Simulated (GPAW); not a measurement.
# Core-hole calculation of the Ru L₃ edge in Al2Ru (I4/mmm), part 2 of 3

Aim: the near-edge shape at the Ru L₃ edge of Al2Ru (I4/mmm), and what the core hole does to it.

GPAW 26.7.0; X-ray absorption from dipole matrix elements to empty bands, plane-wave PAW LDA.

So far. Step 2 (Ground state of the crystal): The mesh shows no gap, so the system is treated as a metal and the core electron is put at the Fermi level (neutral cell). Step 3 (Spectrum without a core hole, Ru atom 1): Main maxima below 30 eV (height): 1.0 eV (2.04), 2.8 eV (1.94), 9.6 eV (0.97) and 20.0 eV (0.55). At an L edge the dipole rule selects empty d (and weakly s) states on the absorber, and the strong line at the onset measures the empty part of its d band.

## 5. Spectrum with XCH, Ru atom 1

The holes are 7.9 Å apart. In GPAW the data set carries the hole's charge, so charge=0 means a charged cell and charge=-1 a neutral one. The excited electron is kept in the cell, where it fills the lowest empty states and screens the hole. After the field has converged, empty bands are computed with the density fixed and the dipole matrix elements are summed.

xas.py reads:

```python
import numpy as np
from ase import Atoms
from ase.parallel import parprint, paropen
from gpaw import GPAW, PW, FermiDirac, Mixer, MixerDif, setup_paths
from gpaw.test import gen
setup_paths.insert(0, '.')
gen('Ru', name='fch2p', xcname='LDA', corehole=(2, 1, 1), write_xml=True)
from gpaw.mpi import world
world.barrier()

atoms = Atoms('Ru9Al18',
    cell=[[4.68126486, -4.68126486, -4.22180559],
     [4.68126486, 4.68126486, 4.22180559],
     [4.68126486, -4.68126486, 4.22180559]],
    scaled_positions=[[0, 0, 0],
     [0.33333333, 0, 0.33333333],
     [0.33333333, 0.33333333, 0],
     [0, 0.33333333, 0.66666667],
     [0.66666667, 0, 0.66666667],
     [0.66666667, 0.33333333, 0.33333333],
     [0.66666667, 0.66666667, 0],
     [0.33333333, 0.66666667, 0.66666667],
     [0, 0.66666667, 0.33333333],
     [0.65920219, 0, 0.34079781],
     [0.99253552, 0, 0.67413114],
     [0.99253552, 0.33333333, 0.34079781],
     [0.65920219, 0.33333333, 0.00746448],
     [0.32586886, 0, 0.00746448],
     [0.32586886, 0.33333333, 0.67413114],
     [0.32586886, 0.66666667, 0.34079781],
     [0.99253552, 0.66666667, 0.00746448],
     [0.65920219, 0.66666667, 0.67413114],
     [0.34079781, 0, 0.65920219],
     [0.67413114, 0, 0.99253552],
     [0.67413114, 0.33333333, 0.65920219],
     [0.34079781, 0.33333333, 0.32586886],
     [0.00746448, 0, 0.32586886],
     [0.00746448, 0.33333333, 0.99253552],
     [0.00746448, 0.66666667, 0.65920219],
     [0.67413114, 0.66666667, 0.32586886],
     [0.34079781, 0.66666667, 0.99253552]],
    pbc=True)
atoms.calc = calc = GPAW(legacy_gpaw=True, mode=PW(430), xc='LDA', setups={0: 'fch2p'},
    kpts={'size': (3, 3, 3), 'gamma': True}, occupations=FermiDirac(0.1),
    charge=-1, mixer=Mixer(0.1, 5, 50), maxiter=150,
    convergence={'density': 0.0001}, txt='scf.txt')
energy = atoms.get_potential_energy() + calc.get_reference_energy()
ef = calc.get_fermi_level()
out = dict(energy=energy, fermi=ef, forces=atoms.get_forces().tolist())
parprint(f'all-electron energy {energy:.4f} eV, Fermi level {ef:.4f} eV')
ev = np.array([[calc.get_eigenvalues(k, s) for k in range(len(calc.get_ibz_k_points()))] for s in range(calc.get_number_of_spins())])
out['homo'], out['lumo'], out['counts'] = ev[ev < ef].max(), ev[ev > ef].min(), sorted(set((ev < ef).sum((0, 2)).tolist()))
out['filled'] = (ev[:, 0] < ef).sum(1).tolist()

from ase.units import Ha
from gpaw.xas import dipole_matrix_elements
nb = int(calc.get_number_of_electrons() / 2) + 267
top, nb = nb, nb + 8 + nb // 12
nscf = calc.fixed_density(kpts={'size': (3, 3, 3), 'gamma': True}, nbands=nb,
    convergence={'bands': top, 'eigenstates': 1e-5}, maxiter=60, txt='nscf.txt')
cell = atoms.cell.array
ops = [cell.T @ U.T @ np.linalg.inv(cell.T) for U in nscf.wfs.kd.symmetry.op_scc]
E = np.arange(-6, 34, 0.1)
fwhm = np.interp(E, [4, 25], [2, 3.5])
Y, X, zero, highest = 0, 0, 1e9, 1e9
for spin in range(nscf.get_number_of_spins()):
    wfs = nscf.wfs
    A = dipole_matrix_elements(wfs.setups[0])
    eps = np.zeros((wfs.kd.nibzkpts, nb))
    d = np.zeros((3, A.shape[1], wfs.kd.nibzkpts, nb), complex)
    for kpt in wfs.kpt_u:
        if kpt.s == spin and 0 in kpt.P_ani:
            eps[kpt.k] = kpt.eps_n * Ha
            d[:, :, kpt.k] = (kpt.weight * wfs.nspins / 2) ** 0.5 * np.inner(A, kpt.P_ani[0])
    world.sum(eps)
    world.sum(d)
    T = np.einsum('amkn,bmkn->abkn', d, d.conj()).real
    T = sum(np.einsum('ai,ijkn,bj->abkn', R, T, R) for R in ops) / len(ops)
    empty = eps > ef
    zero, highest = min(zero, eps[empty].min()), min(highest, eps[:, top - 1].min())
    lines = [(eps, T, empty)] if spin == 0 else lines + [(eps, T, empty)]
for eps, T, empty in lines:
    f = np.einsum('aakn->akn', T).reshape(3, -1)
    x = eps.ravel() - zero
    w = np.interp(x, E, fwhm) / 2.35482
    g = np.exp(-0.5 * ((E[:, None] - x) / w) ** 2) / (w * (2 * np.pi) ** 0.5)
    Y = Y + (f * empty.ravel()) @ g.T
    X = X + (f * ~empty.ravel()) @ g.T
out.update(E=E.round(2).tolist(), xas=Y.tolist(), xes=X.tolist(), zero=zero, valid=highest - zero, nk=len(eps), nb=nb)
for i in range(0, len(E), 10):
    parprint(f'{E[i]:7.2f}', *(f'{v:10.3e}' for v in Y[:, i]))
import json
with paropen('out.json', 'w') as f:
    json.dump(out, f)
```

The run is started by

```sh
OMP_NUM_THREADS=1 mpirun -n 4 gpaw python xas.py
```

Numbers of over 12 decimals in the logs are rounded to 6 here.

What it wrote:

```text
Input parameters:
  charge: -1
  convergence: {density: 0.0001}
  kpts: {gamma: True,
         size: (3, 3, 3)}
  maxiter: 150
  mixer: {backend: pulay,
          beta: 0.1,
          method: separate,
          nmaxold: 5,
          weight: 50}
  mode: {ecut: 430.0,
         name: pw}
  occupations: {fixmagmom: False,
                name: fermi-dirac,
                width: 0.1}
  setups: {0: fch2p}

Initialize ...

[... PAW data sets ...]

Reference energy: -1223643.235643  # eV

Spin-paired calculation

[... convergence settings ...]
Symmetries present (total): 16
  [... symmetry matrices ...]

27 k-points: 3 x 3 x 3 Monkhorst-Pack grid
6 k-points in the irreducible part of the Brillouin zone
       k-points in crystal coordinates                weights
   0:     0.00000000    0.00000000    0.00000000          1/27
   1:     0.33333333   -0.33333333   -0.33333333          2/27
   2:     0.33333333    0.00000000    0.00000000          8/27
   3:     0.33333333    0.00000000    0.33333333          4/27
   4:     0.33333333    0.33333333    0.00000000          8/27
   5:     0.33333333    0.33333333    0.33333333          4/27

Wave functions: Plane wave expansion
  Cutoff energy: 430.000 eV
  Number of coefficients (min, max): 7464, 7520
  Pulay-stress correction: 0.000000 eV/Ang^3 (de/decut=0.000000)
  Using FFTW library
  Wavefunction extrapolation:
    Improved wavefunction reuse through dual PAW basis

Occupation numbers: Fermi-Dirac:
  width: 0.1000  # eV

Eigensolver
   Davidson(niter=2)

Densities:
  Coarse grid: 40*40*40 grid
  Fine grid: 80*80*80 grid
  Total Charge: 0.000000

Density mixing:
  Method: separate
  Backend: pulay
  Linear mixing parameter: 0.1
  old densities: 5
  Width of damping distribution: 1.1
  Damping of long wavelength oscillations: 50

[... Hamiltonian set-up ...]
Number of atoms: 27
Number of atomic orbitals: 189
Number of bands in calculation: 124
Number of valence electrons: 199
Bands to converge: occupied

... initialized

Initializing position-dependent things.

Density initialized from atomic densities
Creating initial wave functions:
  124 bands from LCAO basis set

                        Ru Al
                         Al      Al
                      Ru      Ru
                           Al

               Al     Al Al   Al Al
            Ru      Ru     Ru
                     Al     Al
                  Ru     Ru
               Al     Al  Al  Al
                       Ru
                     Al     Al
                          Al

Atomic positions and initial magnetic moments

Positions:
   0 Ru     0.000000    0.000000    0.000000    ( 0.0000,  0.0000,  0.0000)
   1 Ru     3.120843   -3.120843   -0.000000    ( 0.0000,  0.0000,  0.0000)
   2 Ru     3.120843   -0.000000   -0.000000    ( 0.0000,  0.0000,  0.0000)
   3 Ru     4.681265   -1.560422    4.221806    ( 0.0000,  0.0000,  0.0000)
   4 Ru     6.241687   -6.241687   -0.000000    ( 0.0000,  0.0000,  0.0000)
   5 Ru     6.241686   -3.120843   -0.000000    ( 0.0000,  0.0000,  0.0000)
   6 Ru     6.241687   -0.000000   -0.000000    ( 0.0000,  0.0000,  0.0000)
[...]
24 Al     6.241687   -0.000000    5.566047    ( 0.0000,  0.0000,  0.0000)
  25 Al     7.802108   -1.560422    1.344241    ( 0.0000,  0.0000,  0.0000)
  26 Al     9.362530   -3.120843    5.566047    ( 0.0000,  0.0000,  0.0000)

Unit cell:
           periodic     x           y           z      points  spacing
  1. axis:    yes    4.681265   -4.681265   -4.221806    40     0.1568
  2. axis:    yes    4.681265    4.681265    4.221806    40     0.1655
  3. axis:    yes    4.681265   -4.681265    4.221806    40     0.1568

  Lengths:   7.851887   7.851887   7.851887
  Angles:   73.195905  65.051746 106.804095

Effective grid spacing dv^(1/3) = 0.1795

iter:   1  -220.725234
iter:   2  -205.457114   -0.68  -1.07
iter:   3  -202.284645   -0.83  -1.17
iter:   4  -201.687426   -1.89  -1.30
iter:   5  -201.156583   -2.90  -1.38
iter:   6  -200.725475   -2.49  -1.48
iter:   7  -200.697579   -3.18  -1.93
iter:   8  -200.682890c  -3.51  -2.16
iter:   9  -200.674417c  -3.36  -2.43
iter:  10  -200.673804c  -4.59  -2.83
iter:  11  -200.672500c  -4.41  -2.94
iter:  12  -200.672452c  -5.66  -3.27
iter:  13  -200.672168c  -5.36  -3.40
iter:  14  -200.672185c  -6.22  -3.85
iter:  15  -200.672172c  -7.02  -4.02c
iter:  16  -200.672179c  -7.68c -4.16c

Converged after 16 iterations.

Dipole moment: (0.000000, -0.000000, -0.000000) |e|*Ang

Energy contributions relative to reference atoms: (reference = -1223643.235643)

Kinetic:       +123.563005
Potential:     -102.018112
External:        +0.000000
XC:            -219.839066
Entropy (-ST):   -0.234419
Local:           -2.260797
SIC:             +0.000000
--------------------------
Free energy:   -200.789389
Extrapolated:  -200.672179

Showing only first 2 kpts
 Kpt  Band  Eigenvalues  Occupancy
  0    97      9.47069    1.97077
  0    98      9.47069    1.97077
  0    99      9.78842    1.47531
  0   100      9.79387    1.45395

  1    97      8.70561    1.99999
  1    98      8.91841    1.99988
  1    99      9.84458    1.23182
[...]
Fermi level: 9.89180

No gap
No difference between direct/indirect transitions

Forces in eV/Ang:
  0 Ru   -0.00000    0.00000    0.00000
  1 Ru    0.05168   -0.05168    0.00000
  2 Ru    0.02322    0.00000   -0.00000
  3 Ru    0.00000    0.02322    0.00000
  4 Ru   -0.05168    0.05168    0.00000
  5 Ru   -0.05168   -0.05168    0.00000
  6 Ru   -0.02322    0.00000   -0.00000
[...]
24 Al   -0.01204    0.00000   -0.09139
 25 Al   -0.12064   -0.12064   -0.09038
 26 Al   -0.00000   -0.01204   -0.09139
Scalar-relativistic atomic LDA calculation for Ru (Ruthenium, Z=44)
Core hole in 2p state (2p occupation: 5.0)
750 radial gridpoints.
|------------------------------------------------|
|------------------------------------------------|
[... the atom generator's iteration count ...]

Energy contributions:
-------------------------
Kinetic:    +4567.004257
XC:          -124.357606
Potential:  -8861.544401
-------------------------
Total:      -4418.897750

state      eigenvalue         ekin         rmax
-----------------------------------------------
1s^2.0 :  -810.789758  1020.838434        0.022
2s^2.0 :  -119.528283   211.329662        0.123
2p^5.0 :  -108.030822   203.018947        0.098
3s^2.0 :   -21.807619    58.200770        0.357
3p^6.0 :   -17.911854    54.358007        0.349
3d^10.0:   -11.590504    49.517831        0.291
4s^2.0 :    -3.373979    14.366068        0.890
4p^6.0 :    -2.246267    11.932759        0.949
4d^7.0 :    -0.631256     6.808823        1.127
5s^1.0 :    -0.449315     1.854984        2.467
5p^0.0 :    -0.267617     1.147224        3.053
-----------------------------------------------
(units: Bohr and Hartree)

Generating PAW setup
Kinetic energy of the core from tauc = 4514.238730109916
Cutoffs:
rc(s)=2.420
rc(p)=2.430
rc(d)=2.370
rc(vbar)=2.420
rc(comp)=2.330
rc(nct)=2.430

Kinetic energy of the core states: 4417.158819
Charge: 1.0
Core electrons: 27.0
Valence electrons: 16.0
Pseudo-core charge: 0.000035
Shape function alpha=1.842
Pseudo-electron charge 5.695833
state    eigenvalue         norm
--------------------------------
4s(2) :    -3.373979     0.220227
5s(1) :    -0.449315     1.035204
4p(6) :    -2.246267     0.188784
5p(0) :    -0.267617     0.987217
4d(7) :    -0.631256     0.441062
*d    :     0.368744
--------------------------------

Diagonalizing with gridspacing h=0.050

state   all-electron     PAW
-------------------------------
4s:      -3.373979    -3.374511
4p:      -2.246267    -2.246716
4d:      -0.631256    -0.632596
*f:                   -0.023373
-------------------------------
all-electron energy -1223843.9078 eV, Fermi level 9.8918 eV
[...]
31.00  5.159e-06  5.159e-06  6.226e-06
  32.00  5.502e-06  5.502e-06  6.666e-06
  33.00  5.356e-06  5.356e-06  6.471e-06
```

Wall time 5.5 min (4 MPI ranks of Arm Neoverse V1, shared host); peak memory 0.55 GiB; 22 min of CPU time.

The Ru L₃ spectrum, Ru atom 1, excited-electron core hole (neutral cell) (energy from the lowest empty level; intensity scaled to a mean of 1 over the first 20 eV; polarised curves are means over the symmetry-equivalent atoms):

```
E (eV)  isotropic  ε ⊥ c  ε ∥ c
  -2.0       0.04   0.04   0.04
  -1.0       0.44   0.42   0.48
   0.0       1.38   1.27   1.61
   1.0       1.74   1.51   2.21
   2.0       1.83   1.62   2.26
   3.0       1.91   1.82   2.10
   4.0       1.49   1.49   1.51
   5.0       1.17   1.24   1.03
   6.0       1.04   1.15   0.83
   7.0       0.90   0.99   0.72
   8.0       0.88   0.90   0.85
   9.0       1.01   0.96   1.11
  10.0       0.99   0.93   1.11
  11.0       0.84   0.81   0.89
  12.0       0.77   0.76   0.77
  13.0       0.73   0.75   0.71
  14.0       0.68   0.71   0.63
  15.0       0.62   0.65   0.56
  16.0       0.56   0.58   0.51
  17.0       0.54   0.55   0.51
  18.0       0.58   0.58   0.57
  19.0       0.62   0.62   0.62
  20.0       0.63   0.63   0.64
  21.0       0.61   0.60   0.63
  22.0       0.59   0.58   0.61
  23.0       0.57   0.57   0.57
  24.0       0.55   0.56   0.53
  25.0       0.53   0.55   0.49
  26.0       0.50   0.52   0.47
  27.0       0.48   0.48   0.48
  28.0       0.49   0.47   0.52
  29.0       0.52   0.49   0.58
  30.0       0.57   0.54   0.65
  31.0       0.64   0.60   0.73
  32.0       0.69   0.64   0.78
```

Main maxima below 30 eV (height): 2.8 eV (1.94), 9.4 eV (1.03) and 19.8 eV (0.63). 

## 6. Spectrum with FCH, Ru atom 1

The holes are 7.9 Å apart. In GPAW the data set carries the hole's charge, so charge=0 means a charged cell and charge=-1 a neutral one. The excited electron is left out and a uniform background balances the charge. After the field has converged, empty bands are computed with the density fixed and the dipole matrix elements are summed.

Changed against the first core-hole run: core hole to FCH.

xas.py, as its differences from that of step 5:

```diff
@@ -44,3 +44,3 @@
     kpts={'size': (3, 3, 3), 'gamma': True}, occupations=FermiDirac(0.1),
-    charge=-1, mixer=Mixer(0.1, 5, 50), maxiter=150,
+    charge=0, mixer=Mixer(0.1, 5, 50), maxiter=150,
     convergence={'density': 0.0001}, txt='scf.txt')
```

What it wrote:

```text
Input parameters:
  convergence: {density: 0.0001}
  kpts: {gamma: True,
         size: (3, 3, 3)}
  maxiter: 150
  mixer: {backend: pulay,
          beta: 0.1,
          method: separate,
          nmaxold: 5,
          weight: 50}
  mode: {ecut: 430.0,
         name: pw}
  occupations: {fixmagmom: False,
                name: fermi-dirac,
                width: 0.1}
  setups: {0: fch2p}

Initialize ...

[...]
*d    :     0.368744
--------------------------------

Diagonalizing with gridspacing h=0.050

state   all-electron     PAW
-------------------------------
4s:      -3.373979    -3.374511
4p:      -2.246267    -2.246716
4d:      -0.631256    -0.632596
*f:                   -0.023373
-------------------------------
all-electron energy -1223853.7257 eV, Fermi level 9.6691 eV
[...]
32.00  5.450e-06  5.450e-06  6.593e-06
  33.00  5.421e-06  5.421e-06  6.564e-06
[key lines of the parts left out:]
Converged after 17 iterations.
Dipole moment: (0.000000, -0.000000, -0.000000) |e|*Ang
Free energy:   -210.575023
Fermi level: 9.66912
```

It took 5.6 min on 4 MPI ranks; peak memory 0.55 GiB; 22 min of CPU time.

```
E (eV)  first run  this run
  -2.0       0.04      0.05
  -1.0       0.44      0.53
   0.0       1.38      1.62
   1.0       1.74      1.87
   2.0       1.83      1.73
   3.0       1.91      1.88
   4.0       1.49      1.56
   5.0       1.17      1.18
   6.0       1.04      1.04
   7.0       0.90      0.90
   8.0       0.88      0.84
   9.0       1.01      0.96
  10.0       0.99      0.99
  11.0       0.84      0.85
  12.0       0.77      0.76
  13.0       0.73      0.73
  14.0       0.68      0.68
  15.0       0.62      0.62
  16.0       0.56      0.56
  17.0       0.54      0.53
  18.0       0.58      0.56
  19.0       0.62      0.60
  20.0       0.63      0.62
  21.0       0.61      0.61
  22.0       0.59      0.58
  23.0       0.57      0.57
  24.0       0.55      0.55
  25.0       0.53      0.52
  26.0       0.50      0.50
  27.0       0.48      0.48
  28.0       0.49      0.48
  29.0       0.52      0.50
  30.0       0.57      0.55
  31.0       0.64      0.62
  32.0       0.69      0.67
```

The scaled spectrum changes by 6 % r.m.s. Another feature, at 0.6 eV (1.92), becomes the highest below 24 eV; the one at 2.8 eV (1.94) is now at 3.0 eV (1.88).

The photon energy of the zero moves by -0.06 eV.

## 7. Cell without a hole, the energy reference

The cell and mesh change for the next run, so it gets a reference energy of its own.

scf.py reads:

```python
import numpy as np
from ase import Atoms
from ase.parallel import parprint, paropen
from gpaw import GPAW, PW, FermiDirac, Mixer, MixerDif, setup_paths
from gpaw.test import gen
setup_paths.insert(0, '.')
gen('Ru', name='nch2p', xcname='LDA', corehole=(2, 1, 0), write_xml=True)
from gpaw.mpi import world
world.barrier()

atoms = Atoms('RuAl2',
    cell=[[0, -3.12084324, 0],
     [-3.12084324, 0, 0],
     [1.56042162, -1.56042162, -4.22180559]],
    scaled_positions=[[0, 0, 0],
     [0.34079781, 0.65920219, 0.31840438],
     [0.65920219, 0.34079781, 0.68159562]],
    pbc=True)
atoms.calc = calc = GPAW(legacy_gpaw=True, mode=PW(430), xc='LDA', setups={0: 'nch2p'},
    kpts={'size': (6, 6, 6), 'gamma': True}, occupations=FermiDirac(0.1),
    charge=0, mixer=Mixer(0.1, 5, 50), maxiter=150,
    convergence={'density': 0.0001}, txt='scf.txt')
energy = atoms.get_potential_energy() + calc.get_reference_energy()
ef = calc.get_fermi_level()
out = dict(energy=energy, fermi=ef, forces=atoms.get_forces().tolist())
parprint(f'all-electron energy {energy:.4f} eV, Fermi level {ef:.4f} eV')
ev = np.array([[calc.get_eigenvalues(k, s) for k in range(len(calc.get_ibz_k_points()))] for s in range(calc.get_number_of_spins())])
out['homo'], out['lumo'], out['counts'] = ev[ev < ef].max(), ev[ev > ef].min(), sorted(set((ev < ef).sum((0, 2)).tolist()))
out['filled'] = (ev[:, 0] < ef).sum(1).tolist()
import json
with paropen('out.json', 'w') as f:
    json.dump(out, f)
```

The run is started by

```sh
OMP_NUM_THREADS=1 mpirun -n 4 gpaw python scf.py
```

What it wrote:

```text
Input parameters:
  convergence: {density: 0.0001}
  kpts: {gamma: True,
         size: (6, 6, 6)}
  maxiter: 150
  mixer: {backend: pulay,
          beta: 0.1,
          method: separate,
          nmaxold: 5,
          weight: 50}
  mode: {ecut: 430.0,
         name: pw}
  occupations: {fixmagmom: False,
                name: fermi-dirac,
                width: 0.1}
  setups: {0: nch2p}

Initialize ...

[...]
warnings.warn(
<dir> UserWarning: Using symmetrized grid: (24,24,24).

  warnings.warn('Using symmetrized grid: ({},{},{}).\n'.format(*N_c))
<dir> UserWarning: Using symmetrized grid: (24,24,24).

  warnings.warn('Using symmetrized grid: ({},{},{}).\n'.format(*N_c))
<dir> UserWarning: Using symmetrized grid: (24,24,24).

  warnings.warn('Using symmetrized grid: ({},{},{}).\n'.format(*N_c))
all-electron energy -136301.4876 eV, Fermi level 9.8631 eV
[key lines of the parts left out:]
Converged after 12 iterations.
Dipole moment: (-0.000000, -0.000000, 0.000000) |e|*Ang
Free energy:    -21.240420
Fermi level: 9.86305
```

The job ended after 9.3 s (4 MPI ranks; peak memory 0.18 GiB).

[end of part 2 of 3]

[Banner, clock and machine lines of the logs are left out without a mark of their own.]

[Logs are printed without paths, hosts, clocks, repeated set-up lines and the standing remarks that a program may print on its own settings, such as how far it seeks lower states.]

[Hosts, paths, dates, database ids (printed as entryN), source tags and the programs' standing remarks are cut or masked in the printed files.]

[Lists of maxima count a maximum above −3 eV only where it reaches 4 % of the highest in the window and stands out from its surroundings by 2 % of it (1.5 % where it reaches 55 %); shoulders and weaker maxima are passed over, and of the rest the first, up to two pre-edge ones and the few strongest are named.]
